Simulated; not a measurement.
# Zr(0001) / 4.25 Å vacuum / Zr(0001) under bias, part 2 of 2

Wanted: I(V), the biased transmission and the potential profile of Zr(0001) / 4.25 Å vacuum / Zr(0001).

unnamed code; plane-wave DFT, PBE, PAW files; density and current solved under bias between two reservoirs (Landauer), atoms on ideal sites; PAW set soft_1.

So far. Step 2 (Current against voltage): The biased cycles converged, and the potential of a lead differs from one period to the next by at most 281 meV, more than the few hundredths of an eV wanted.

## Step 4: The same junction, with changed settings

A repeat with a changed input, to see how far the result depends on it.

This step: plane-wave DFT, PBE, PAW files; density and current solved under bias between two reservoirs (Landauer), atoms on ideal sites; changed: output.current_voltage.kmesh = [12, 12]; PAW set soft_1.

File input.yaml:

```yaml
crystal:
  lattice:
    - [3.232, 0.0, 0.0]
    - [-1.616, 2.798994105, 0.0]
    - [0.0, 0.0, 64.573]
  atoms:
    - { symbol: Zr, position: [0.3333333333, 0.6666666667, 0.1084044415] }
    - { symbol: Zr, position: [0.6666666667, 0.3333333333, 0.1482585601] }
    - { symbol: Zr, position: [0.3333333333, 0.6666666667, 0.1881126787] }
    - { symbol: Zr, position: [0.6666666667, 0.3333333333, 0.2279667973] }
    - { symbol: Zr, position: [0.3333333333, 0.6666666667, 0.2678209159] }
    - { symbol: Zr, position: [0.6666666667, 0.3333333333, 0.3076750345] }
    - { symbol: Zr, position: [0.3333333333, 0.6666666667, 0.3475291531] }
    - { symbol: Zr, position: [0.6666666667, 0.3333333333, 0.3873832716] }
    - { symbol: Zr, position: [0.3333333333, 0.6666666667, 0.4272373902] }
    - { symbol: Zr, position: [0.6666666667, 0.3333333333, 0.4670915088] }
    - { symbol: Zr, position: [0.6666666667, 0.3333333333, 0.5329084912] }
    - { symbol: Zr, position: [0.3333333333, 0.6666666667, 0.5727626098] }
    - { symbol: Zr, position: [0.6666666667, 0.3333333333, 0.6126167284] }
    - { symbol: Zr, position: [0.3333333333, 0.6666666667, 0.6524708469] }
    - { symbol: Zr, position: [0.6666666667, 0.3333333333, 0.6923249655] }
    - { symbol: Zr, position: [0.3333333333, 0.6666666667, 0.7321790841] }
    - { symbol: Zr, position: [0.6666666667, 0.3333333333, 0.7720332027] }
    - { symbol: Zr, position: [0.3333333333, 0.6666666667, 0.8118873213] }
    - { symbol: Zr, position: [0.6666666667, 0.3333333333, 0.8517414399] }
    - { symbol: Zr, position: [0.3333333333, 0.6666666667, 0.8915955585] }
kpoints:
  mp_grid: { grid: [7, 7, 1] }
hamiltonian:
  xc: pbe
  pseudopotentials: { kind: paw, paw: { folder: soft_1 } }
scf:
  occupations: { method: fermi_dirac, width: 0.1 }
  max_iter: 80
output:
  current_voltage:
    leads: [[4, 6], [14, 16]]
    bias: [0.3, 0.6, 1.0, 1.5, 2.0]
    kmesh: [12, 12]
    de: 0.036
    electrode_ends: [9, 10]
  write_potential: true
  write_density: true
  volumetric_format: npy
```

On the command line:

```
> dft run input.yaml --threads 4 --pin off --max-ram 15360MiB --backend cpu --events-out ev --progress --plain --runs-dir out
```

Numbers of over 12 decimals in the logs are rounded to 6 here.

The log of the run:

```text
[...]
Crystal: 20 atoms, lattice volume = 584.150 Å³
Basis set: ecut = 420 eV, 11615 PW (Γ)
Bands: 144, of which v1, the nominal top of the filled ones, is band 120 counted from 1 (119 counted from 0)
Symmetry: 12 space group operations
[...]
k-points: 8 of 49 (time reversal used)
[...]
SCF iter   1: F=—  HF=-83680.876528 eV  |F-HF|=—  |Δ(HF+E_count)|=         —  Δρ=3.52e-2  dr2=2.93e2  ethr=3.10e-3  ⟨swp⟩=9.6  Hψ=5267  notcnv=0
[...]
SCF iter  13: F=-83674.363847 eV  HF=-83674.363847 eV  |F-HF|=5.62e-8  |Δ(HF+E_count)|=   1.79e-7  Δρ=1.35e-6  dr2=7.18e-8  ethr=4.17e-11  ⟨swp⟩=24.2  Hψ=4714  notcnv=0
SCF 1 converged in 13 iterations: F = -83674.363847 eV  dr2 = 7.18e-8
[...]
bias +0 V, iteration  1: dr2 1.55e-1 eV, mean Fermi level 10.3572 eV
bias +0 V, iteration  2: dr2 1.43e-3 eV, mean Fermi level 10.3571 eV
bias +0 V, iteration  3: dr2 1.02e-4 eV, mean Fermi level 10.3593 eV
bias +0 V, iteration  4: dr2 1.84e-5 eV, mean Fermi level 10.3593 eV
bias +0 V, iteration  5: dr2 2.03e-6 eV, mean Fermi level 10.3592 eV
bias +0 V, iteration  6: dr2 6.96e-8 eV, mean Fermi level 10.3593 eV
bias +0.3 V, iteration  1: dr2 1.73e2 eV, mean Fermi level 10.3394 eV
bias +0.3 V, iteration  2: dr2 7.01e0 eV, mean Fermi level 10.3626 eV
bias +0.3 V, iteration  3: dr2 4.22e-1 eV, mean Fermi level 10.3617 eV
bias +0.3 V, iteration  4: dr2 2.21e-3 eV, mean Fermi level 10.3624 eV
bias +0.3 V, iteration  5: dr2 4.08e-4 eV, mean Fermi level 10.3625 eV
bias +0.3 V, iteration  6: dr2 1.86e-5 eV, mean Fermi level 10.3624 eV
bias +0.3 V, iteration  7: dr2 2.62e-6 eV, mean Fermi level 10.3625 eV
bias +0.3 V, iteration  8: dr2 2.70e-7 eV, mean Fermi level 10.3625 eV
bias +0.3 V, iteration  9: dr2 2.86e-8 eV, mean Fermi level 10.3625 eV
bias +0.6 V, iteration  1: dr2 5.20e-1 eV, mean Fermi level 10.3623 eV
bias +0.6 V, iteration  2: dr2 1.18e-1 eV, mean Fermi level 10.3656 eV
bias +0.6 V, iteration  3: dr2 1.11e-2 eV, mean Fermi level 10.3652 eV
bias +0.6 V, iteration  4: dr2 1.76e-3 eV, mean Fermi level 10.3654 eV
bias +0.6 V, iteration  5: dr2 9.10e-5 eV, mean Fermi level 10.3653 eV
bias +0.6 V, iteration  6: dr2 2.29e-5 eV, mean Fermi level 10.3653 eV
bias +0.6 V, iteration  7: dr2 1.97e-6 eV, mean Fermi level 10.3653 eV
bias +0.6 V, iteration  8: dr2 1.66e-7 eV, mean Fermi level 10.3653 eV
bias +0.6 V, iteration  9: dr2 4.61e-9 eV, mean Fermi level 10.3653 eV
bias +1 V, iteration  1: dr2 6.58e0 eV, mean Fermi level 10.3505 eV
bias +1 V, iteration  2: dr2 2.45e-1 eV, mean Fermi level 10.3541 eV
bias +1 V, iteration  3: dr2 2.78e-1 eV, mean Fermi level 10.3521 eV
bias +1 V, iteration  4: dr2 1.67e-2 eV, mean Fermi level 10.3530 eV
bias +1 V, iteration  5: dr2 8.47e-4 eV, mean Fermi level 10.3527 eV
bias +1 V, iteration  6: dr2 5.40e-4 eV, mean Fermi level 10.3523 eV
bias +1 V, iteration  7: dr2 3.30e-5 eV, mean Fermi level 10.3524 eV
bias +1 V, iteration  8: dr2 4.10e-6 eV, mean Fermi level 10.3524 eV
bias +1 V, iteration  9: dr2 5.77e-7 eV, mean Fermi level 10.3524 eV
bias +1 V, iteration 10: dr2 1.46e-7 eV, mean Fermi level 10.3524 eV
bias +1 V, iteration 11: dr2 1.78e-8 eV, mean Fermi level 10.3524 eV
bias +1.5 V, iteration  1: dr2 6.70e0 eV, mean Fermi level 10.3319 eV
bias +1.5 V, iteration  2: dr2 3.76e-1 eV, mean Fermi level 10.3397 eV
bias +1.5 V, iteration  3: dr2 4.48e-1 eV, mean Fermi level 10.3349 eV
bias +1.5 V, iteration  4: dr2 1.36e-2 eV, mean Fermi level 10.3368 eV
bias +1.5 V, iteration  5: dr2 3.88e-3 eV, mean Fermi level 10.3361 eV
[...]
bias +2 V, iteration  2: dr2 2.12e0 eV, mean Fermi level 10.3393 eV
bias +2 V, iteration  3: dr2 2.86e-1 eV, mean Fermi level 10.3376 eV
bias +2 V, iteration  4: dr2 6.70e-1 eV, mean Fermi level 10.3473 eV
bias +2 V, iteration  5: dr2 3.02e-2 eV, mean Fermi level 10.3419 eV
bias +2 V, iteration  6: dr2 7.21e-3 eV, mean Fermi level 10.3443 eV
bias +2 V, iteration  7: dr2 1.95e-3 eV, mean Fermi level 10.3431 eV
bias +2 V, iteration  8: dr2 5.94e-4 eV, mean Fermi level 10.3428 eV
bias +2 V, iteration  9: dr2 6.24e-5 eV, mean Fermi level 10.3429 eV
bias +2 V, iteration 10: dr2 3.12e-6 eV, mean Fermi level 10.3428 eV
bias +2 V, iteration 11: dr2 6.64e-7 eV, mean Fermi level 10.3428 eV
bias +2 V, iteration 12: dr2 2.45e-7 eV, mean Fermi level 10.3428 eV
bias +2 V, iteration 13: dr2 3.52e-8 eV, mean Fermi level 10.3428 eV
transmission: 76 of 722 steps passed
transmission: 152 of 722 steps passed
[...]
transmission: 741 of 741 steps passed
[...]
SCF converged after 13 iterations
Free energy (F): -83674.363847 eV
[...]
Internal energy: -83673.475745 eV  (E = F + TS)
E sigma→0 (E₀):  -83673.919796 eV
Entropy (-TS):   -0.888103 eV (-44.405 meV/atom)
Fermi energy:    10.362206 eV
[...]
--- Band table (eV; the first three rows and the last of 8) ---
  k-point 0: bands = [... 116 lower, 11.0582, 11.0664, 11.0664, 11.0666, 11.0666, 11.1179, 11.1353, 11.1353, ... 20 higher]
  k-point 1: bands = [... 116 lower, 10.4781, 10.5088, 10.5202, 10.6329, 10.6336, 10.6908, 10.7045, 10.8325, ... 20 higher]
  k-point 2: bands = [... 116 lower, 9.8955, 9.8971, 10.0560, 10.3069, 10.3070, 10.5761, 10.6023, 10.6573, ... 20 higher]
  k-point 7: bands = [... 116 lower, 9.6955, 9.7404, 10.0543, 10.1400, 10.1447, 10.1962, 10.2313, 10.2854, ... 20 higher]
--- Current–voltage curve ---
[...]
electrodes : end at 30.16 and 34.41 Å
  density    : 273 bands, filled at a thermal energy of 1.000e-1 eV; current at 300 K
[...]
At 0 V the conductance is 1.5447e-5 S, 1.7075e14 S/m².
```

Elapsed: 16 min, on 4 threads of Arm Neoverse V2, shared host; peak memory 3.5 GiB; 57 min of CPU time.

Residual by cycle:

cycle, log10 residual and a bar from the least value:
```
        1        2.5 ############################
        2        3.0 ##############################
        3        1.8 ###########################
        4        1.7 ##########################
        5        1.2 #########################
        6       -1.2 #################
        8       -1.7 ################
        9       -2.3 ##############
       10       -3.0 ############
       11       -4.9 #######
       12       -6.6 ##
       13       -7.1
```

The run finished with changed settings (output.current_voltage.kmesh = [12, 12]); it serves as a test.

The two runs compared:

```csv
quantity,this run,sound run,difference
conductance at 0 V (S/m²),1.708e14,1.602e14,1.1e13
conductance at 0 V per cell (G₀),0.19936,0.18700,0.0124
current at 0.3 V (A),2.204e-6,2.665e-6,-4.6e-7
current at 0.6 V (A),2.451e-6,3.318e-6,-8.7e-7
current at 1 V (A),6.490e-6,7.251e-6,-7.6e-7
current at 1.5 V (A),1.360e-5,1.370e-5,-9.6e-8
current at 2 V (A),1.865e-5,1.816e-5,4.9e-7
"I/V at the lowest positive bias, per cell (G₀)",0.094833,0.11463,-0.0198
```

The two runs differ clearly in the current at 0.6 V: 2.5e-6 A against 3.3e-6 A.

## Step 5: Outcome

```
conductance at 0 V       : 1.6e14 S/m²
current density at 0.3 V : 2.95e13 A/m²
current density at 0.6 V : 3.67e13 A/m²
current density at 1 V   : 8.02e13 A/m²
current density at 1.5 V : 1.51e14 A/m²
current density at 2 V   : 2.01e14 A/m²
voltage drop at 2 V      : 1.58 V
```

The junction passes 2.0e14 A/m² at 2 V and has a conductance of 1.6e14 S/m² at 0 V. With 0.19 G0 per surface cell the junction lies between tunnelling and contact. 79.2 % of the bias falls between the cuts in the two leads at 2 V, the rest at the reservoirs. I/V changes by a factor of 1.0 from 0.3 to 2 V: the curve is uneven, with I/V off by more between them. I/V reads 1, 0.62, 0.82, 1.0 and 1.0 of its value at 0.3 V along the sweep, and the conductance at 0 V is 1.6 of it. The conductance at 0 V is 1.6 times I/V at 0.3 V: the 0 V transmission averaged over ±0.15 eV is 0.19; the step from there to 0.11 is the change of the transmission under bias. At such a bias the atoms are still frozen at their places and the functional is that of the ground state; both are approximations. The leads' potential fails to repeat by up to 281 meV, more than the few hundredths of an eV wanted. On every other k-point the current differs by up to 33 % (at 0.6 V), so the mesh isn't converged.

[Logs are printed without paths, hosts, clocks, repeated set-up lines and the standing remarks that a program may print on its own settings, such as how far it seeks lower states.]

[Hosts, paths, dates, database ids (printed as entryN), source tags and the programs' standing remarks are cut or masked in the printed files.]
